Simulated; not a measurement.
# Te2Pt (1T monolayer): the gap up the ladder of methods

Wanted: a ladder of band gaps for Te2Pt (1T monolayer), from density functionals to G0W0.

Calculated with an electronic-structure code; density functionals, hybrids and G0W0, plane waves, PAW.

This is a report of a sequence of runs, with most program output left out.

In doubt: masses and optical values from hybrid runs of this build are listed as unsure, which bears on the screening that GW takes from such a start.

### 1. The starting structure

The cell holds 3 atoms: 1 Pt and 2 Te. Its edges and angles: a = 3.930 Å, b = 3.930 Å, c = 28.800 Å, α = 90.0°, β = 90.0°, γ = 120.0°. Vacuum lies along c.

The structure was relaxed with PBEsol-D3(BJ). In the band run's own cell and settings the largest force is 0.05 eV/Å. The runs that relaxed it are not among those shown. Spin-orbit coupling is left out unless a step names it. The Coulomb interaction is cut off across the vacuum.

The logs state that the PAW files were generated under PBE.

### 2. PBEsol on the 6×6×1 mesh

Levels along a band path and on the mesh show where this functional puts the band edges.

This step: DFT, PBEsol, plane waves, PAW; PAW set soft_1.

File input.yaml:

```yaml
crystal:
  lattice:
    - [3.9298298494, 0.0, 0.0]
    - [-1.9649149247, 3.4033324822, 0.0]
    - [0.0, 0.0, 28.8]
  atoms:
    - { symbol: Pt, position: [0.0, 0.0, 0.5] }
    - { symbol: Te, position: [0.3333333333, 0.6666666667, 0.5483629656] }
    - { symbol: Te, position: [0.6666666667, 0.3333333333, 0.4516370344] }
  periodic: [true, true, false]
kpoints:
  mp_grid: { grid: [6, 6, 1] }
  band_path:
    path:
      - [0, 0, 0]
      - [0.5, 0, 0]
      - [0.3333333333333, 0.3333333333333, 0]
      - [0, 0, 0]
    npoints: 10
hamiltonian:
  xc: pbesol
  pseudopotentials: { kind: paw, paw: { folder: soft_1 }, xc_functional: pbe }
scf:
  occupations: { method: fermi_dirac, width: 0.02 }
  n_extra_bands: 5
output:
  eigenvalues: true
  forces: true
  stress: true
  write_density: true
  write_potential: true
  elf: true
  volumetric_format: npy
```

The run is started by

```sh
$ dft run input.yaml --threads 4 --pin off --max-ram 17510MiB --backend cpu --events-out ev --progress --plain --runs-dir out
```

Elapsed: 3.9 s, on 4 threads of Arm Neoverse V1, shared host; peak memory 0.68 GiB; 14 s of CPU time.

This step gave:

| Item | Value |
| --- | --- |
| filled bands | 25 |
| gap | 0.6119 eV |
| valence top at | Γ |
| conduction bottom at | k = (0.233, 0.233, 0.000) |
| least direct gap | 1.164 eV |
| cell height | 28.80 Å |
| thickness between outer atoms | 2.786 Å |
| ionisation potential (top face) | 4.685 eV |
| electron affinity (top face) | 4.074 eV |

Over mesh and path the gap is 0.612 eV, from k = Γ to k = (0.233, 0.233, 0.000). The least direct gap found is 1.164 eV, at k = (0.200, 0.000, 0.000). On the 6×6×1 mesh alone the same run gives 0.913 eV, so that mesh misses an edge of PBEsol: 0.913 − 0.612 = +0.301 eV. The program's warnings for this run: xc potential rough in thin density.

### 3. PBEsol+SOC on the 6×6×1 mesh

This run has two-component orbitals with spin-orbit coupling.

This step: DFT, PBEsol with spin-orbit coupling, plane waves, PAW; PAW set soft_1.

input.yaml, the sections that differ from step 2:

```yaml
kpoints:
  mp_grid: { grid: [6, 6, 1] }
  band_path:
    path:
      - [0.0, 0.0, 0.0]
      - [0.5, 0.0, 0.0]
      - [0.3333333333, 0.3333333333, 0.0]
      - [0.2333333333, 0.2333333333, 0.0]
      - [0.2, 0.0, 0.0]
    npoints: 1
hamiltonian:
  xc: pbesol
  pseudopotentials: { kind: paw_fr, paw: { folder: soft_1 }, xc_functional: pbe }
scf:
  occupations: { method: fermi_dirac, width: 0.02 }
  n_extra_bands: 10
magnetization:
  noncollinear: true
  spin_orbit: true
# crystal, output: as in step 2
```

Run time: 18 s. Hardware: 4 threads; peak memory 1.5 GiB; 67 s of CPU time.

Numbers from this step:

```yaml
gap: 0.2093 eV
valence_top_at: Γ
conduction_bottom_at: k = (0.233, 0.233, 0.000)
least_direct_gap: 0.9045 eV
cell_height: 28.80 Å
thickness_between_outer_atoms: 2.786 Å
ionisation_potential_top_face: 4.274 eV
electron_affinity_top_face: 4.064 eV
```

Over mesh and listed points the gap is 0.209 eV, from k = Γ to k = (0.233, 0.233, 0.000). The least direct gap found is 0.904 eV, at k = (0.200, 0.000, 0.000). PBEsol+SOC against PBEsol: 0.209 − 0.612 = −0.403 eV, with the same mesh, set of files (read in its fully relativistic form for the spin-orbit run) and cutoff, and both edges at the same k points. The spin-orbit run sees mesh and listed points alone, so its gap is an upper bound: the coupling can move an edge off these points, and the change over the zone, its sign included where it is small, is not known.

### 4. HSE06 on the 3×3×1 mesh

HSE06 mixes in a quarter of exact exchange at short range.

This step: DFT, HSE06, plane waves, PAW; PAW set soft_1.

File input.yaml:

```yaml
crystal:
  lattice:
    - [3.9298298494, 0.0, 0.0]
    - [-1.9649149247, 3.4033324822, 0.0]
    - [0.0, 0.0, 28.8]
  atoms:
    - { symbol: Pt, position: [0.0, 0.0, 0.5] }
    - { symbol: Te, position: [0.3333333333, 0.6666666667, 0.5483629656] }
    - { symbol: Te, position: [0.6666666667, 0.3333333333, 0.4516370344] }
  periodic: [true, true, false]
kpoints:
  mp_grid: { grid: [3, 3, 1] }
  band_path:
    path:
      - [0.0, 0.0, 0.0]
      - [0.5, 0.0, 0.0]
      - [0.3333333333, 0.3333333333, 0.0]
      - [0.2333333333, 0.2333333333, 0.0]
      - [0.2, 0.0, 0.0]
    npoints: 1
hamiltonian:
  xc: hse06
  pseudopotentials: { kind: paw, paw: { folder: soft_1 } }
scf:
  occupations: { method: fixed }
  n_extra_bands: 5
output:
  eigenvalues: true
```

It took 50 s on 4 threads; peak memory 2.4 GiB.

This step gave:

```yaml
gap: 1.032 eV
valence_top_at: Γ
conduction_bottom_at: k = (0.233, 0.233, 0.000)
least_direct_gap: 1.625 eV
ionisation_potential_top_face: 4.798 eV
electron_affinity_top_face: 3.767 eV
exact_exchange_fraction: 0.25
```

Over mesh and listed points the gap is 1.032 eV, from k = Γ to k = (0.233, 0.233, 0.000). The least direct gap found is 1.625 eV, at k = (0.200, 0.000, 0.000). On the 3×3×1 mesh alone the same run gives 1.449 eV, so that mesh misses an edge of HSE06: 1.449 − 1.032 = +0.417 eV. HSE06 against PBEsol: 1.032 − 0.612 = +0.420 eV. The runs also differ in mesh (6×6×1 and 3×3×1), so how much of this comes from the functional alone is not known.

### 5. G0W0@PBEsol, 6×6×1 mesh, 458 empty bands, screening to 65 eV, PAW set soft_1 files

G0W0 replaces the xc potential by a self-energy built once from the orbitals of the start. Levels are corrected in the window of bands that the input names, at points of the mesh.

This step: G0W0 on PBEsol, plane waves, PAW; PAW set soft_1.

File input.yaml:

```yaml
crystal:
  lattice:
    - [3.9298298494, 0.0, 0.0]
    - [-1.9649149247, 3.4033324822, 0.0]
    - [0.0, 0.0, 28.8]
  atoms:
    - { symbol: Pt, position: [0.0, 0.0, 0.5] }
    - { symbol: Te, position: [0.3333333333, 0.6666666667, 0.5483629656] }
    - { symbol: Te, position: [0.6666666667, 0.3333333333, 0.4516370344] }
  periodic: [true, true, false]
kpoints:
  mp_grid: { grid: [6, 6, 1] }
hamiltonian:
  xc: pbesol
  pseudopotentials: { kind: paw, paw: { folder: soft_1 }, xc_functional: pbe }
scf:
  occupations: { method: fixed }
  convergence: { dr2_threshold: 1.0e-10 }
gw:
  n_empty_bands: 458
  ecut_chi: 65.0
  qp_bands: [v2, c2]
  qp_kpoints: band_edges
  screening: { model: contour_deformation }
```

Wall time 2.7 min (4 threads); peak memory 3.1 GiB.

This step gave:

| Property | Result |
| --- | --- |
| bands summed | 483 |
| plane waves in the screening matrix | 475 |
| G0W0 gap over the corrected points | 1.450 eV |
| k of the valence top | 0, 0, 0 |
| k of the conduction bottom | 0.1667, 0.1667, 0 |
| starting gap on the mesh | 0.9130 eV |
| Z at the valence top | 0.7034 |
| Z at the conduction bottom | 0.7014 |
| least direct G0W0 gap over the corrected points | 1.844 eV |

Over 6 of 7 irreducible mesh points the G0W0 gap is 1.450 eV, from k = Γ to k = (0.167, 0.167, 0.000). The PBEsol gap of this run on the mesh is 0.913 eV. The two states that bound the G0W0 gap lie that far apart at the start, so the correction of the gap is 1.450 − 0.913 = +0.537 eV.

### 6. G0W0@HSE06, 6×6×1 mesh, 213 empty bands, screening to 39 eV, PAW set soft_1 files

This step: G0W0 on HSE06, plane waves, PAW; PAW set soft_1.

input.yaml, the sections that differ from step 5:

```yaml
hamiltonian:
  xc: hse06
  pseudopotentials: { kind: paw, paw: { folder: soft_1 } }
scf:
  occupations: { method: fixed }
gw:
  n_empty_bands: 213
  ecut_chi: 39
  qp_bands: [v2, c2]
  qp_kpoints: band_edges
  screening: { model: contour_deformation }
# crystal, kpoints: as in step 5
```

Run time: 5.3 min. Hardware: 4 threads; peak memory 10 GiB; 20 min of CPU time.

This step gave:

```yaml
bands_summed: 238
plane_waves_in_the_screening_matrix: 173
g0w0_gap_over_the_corrected_points: 1.705 eV
k_of_the_valence_top: 0, 0, 0
k_of_the_conduction_bottom: 0.1667, 0.1667, 0
starting_gap_on_the_mesh: 1.371 eV
z_at_the_valence_top: 0.7497
z_at_the_conduction_bottom: 0.7459
least_direct_g0w0_gap_over_the_corrected_points: 2.163 eV
```

Over 6 of 7 irreducible mesh points the G0W0 gap is 1.705 eV, from k = Γ to k = (0.167, 0.167, 0.000). The HSE06 gap of this run on the mesh is 1.371 eV. The two states that bound the G0W0 gap lie that far apart at the start, so the correction of the gap is 1.705 − 1.371 = +0.334 eV. G0W0@HSE06 against G0W0@PBEsol with 483 bands: 1.705 − 1.450 = +0.255 eV. The runs also differ in empty bands (458 and 213) and screening cutoff (eV) (65.0 and 39), so how much of this comes from the start alone is not known.

### 7. The ladder

Each gap is the least one over the points named; times are wall times on shared hosts, not benchmarks. A G0W0 time includes the run's own self-consistent start. Runs with listed points see these and the mesh alone, so an edge that moves elsewhere is missed. Rows marked * are further runs, not shown as steps, whose inputs differ from the G0W0 step on the same start in the columns given; solver thresholds can differ too.

| level | mesh | files, cutoff | bands summed, screening | points | gap (eV) | valence top | conduction bottom | least direct gap (eV) | time |
| --- | --- | --- | --- | --- | --- | --- | --- | --- | --- |
| PBEsol | 6×6×1 | soft_1 PAW, 420 eV | - | mesh and path | 0.612 | Γ | (0.233, 0.233, 0.000) | 1.164 | 3.9 s |
| PBEsol+SOC | 6×6×1 | soft_1 PAW, 420 eV | - | mesh and listed points | 0.209 | Γ | (0.233, 0.233, 0.000) | 0.904 | 18 s |
| HSE06 | 3×3×1 | soft_1 PAW, 420 eV | - | mesh and listed points | 1.032 | Γ | (0.233, 0.233, 0.000) | 1.625 | 50 s |
| G0W0@PBEsol* | 6×6×1 | soft_1 PAW, 420 eV | 213, 36 eV | 6 of 7 irreducible mesh points | 1.328 | Γ | (0.167, 0.167, 0.000) | 1.755 | 41 s |
| G0W0@PBEsol | 6×6×1 | soft_1 PAW, 420 eV | 483, 65 eV | 6 of 7 irreducible mesh points | 1.450 | Γ | (0.167, 0.167, 0.000) | 1.844 | 2.7 min |
| G0W0@HSE06 | 6×6×1 | soft_1 PAW, 420 eV | 238, 39 eV | 6 of 7 irreducible mesh points | 1.705 | Γ | (0.167, 0.167, 0.000) | 2.163 | 5.3 min |

### 8. Outcome

| Item | Value |
| --- | --- |
| PBEsol, over mesh and path | 0.612 eV |
| PBEsol+SOC, over mesh and listed points | 0.209 eV |
| HSE06, over mesh and listed points | 1.032 eV |
| G0W0@PBEsol (483 bands, 6×6×1), over 6 of 7 irreducible mesh points | 1.450 eV |
| G0W0@HSE06, over 6 of 7 irreducible mesh points | 1.705 eV |
| known limits | finite bands, screening cutoff and k mesh; no spin-orbit coupling in G0W0; no spin polarisation; screening cutoff under 40 eV in some runs |

The rows run from 0.209 eV (PBEsol+SOC) to 1.705 eV (G0W0@HSE06). They differ in mesh, bands and screening cutoff of G0W0 and the points over which the gap was sought as well as in level, so only pairs that share these are like for like. PBEsol+SOC against PBEsol: 0.209 − 0.612 = −0.403 eV, with the same mesh, set of files (read in its fully relativistic form for the spin-orbit run) and cutoff, and both edges at the same k points. The spin-orbit run sees mesh and listed points alone, so its gap is an upper bound: the coupling can move an edge off these points, and the change over the zone, its sign included where it is small, is not known. G0W0@PBEsol (483 bands, 6×6×1) moves the gap of its own start on the mesh by 1.450 − 0.913 = +0.537 eV, between the same two levels. Over mesh and path, PBEsol puts the conduction bottom at k = (0.233, 0.233, 0.000), where no G0W0 correction was computed. The G0W0 gap over the whole zone is therefore not known from this run; at its settings it can only be equal to or under the 1.450 eV found, and no correction is carried over from another point. For the start itself the gap is 0.612 eV over mesh and path and 0.913 eV on the mesh of the G0W0 run. G0W0@HSE06 moves the gap of its own start on the mesh by 1.705 − 1.371 = +0.334 eV, between the same two levels. Over mesh and listed points, HSE06 puts the conduction bottom at k = (0.233, 0.233, 0.000), where no G0W0 correction was computed. The G0W0 gap over the whole zone is therefore not known from this run; at its settings it can only be equal to or under the 1.705 eV found, and no correction is carried over from another point. For the start itself the gap is 1.032 eV over mesh and listed points and 1.371 eV on the mesh of the G0W0 run, in runs that differ in mesh (3×3×1 and 6×6×1). What spin-orbit coupling does to the G0W0 levels was not computed, so no sum with the G0W0 gap is formed. For G0W0@PBEsol: from 213 bands and 36 eV to 483 bands and 65 eV the gap moves by 1.450 − 1.328 = +0.122 eV; bands and screening cutoff rise together, so their parts are not told apart. Two runs can't test a law of convergence, so the limit is not known. The other G0W0 rows are shown at one basis each (238 bands), so their distance from the limit is not known here. The G0W0 runs are scalar-relativistic. The runs have no spin polarisation, and the cell holds Pt; whether a magnetic state lies lower is not shown here. Where d states form a band edge, one-shot GW is known to depend on its start; the orbital character of the edges was not analysed here. No pair of G0W0 runs that differ in the mesh alone is shown (6×6×1 is a supercell whose nearest images lie 24 Å apart), so the error from the mesh is not known here. G0W0 is shown with one set of atomic data (soft_1 PAW), so the error from the files is not known here. A screening cutoff under 40 eV is crude: G0W0@HSE06 with 238 bands at 39 eV and G0W0@PBEsol with 213 bands at 36 eV.

[Paths, hosts, dates, memory and timing lines, banners, echoed tables and standing remarks are left out of the program output.]

[Logs are printed without paths, hosts, clocks, repeated set-up lines and the standing remarks that a program may print on its own settings, such as how far it seeks lower states.]

[Runs of the session that timed out or met a known fault of the program may be left out.]

[Cells called generated may have been cut or substituted from an entry of the Crystallography Open Database or the Materials Project.]

[Hosts, paths, dates, database ids (printed as entryN), source tags and the programs' standing remarks are cut or masked in the printed files.]
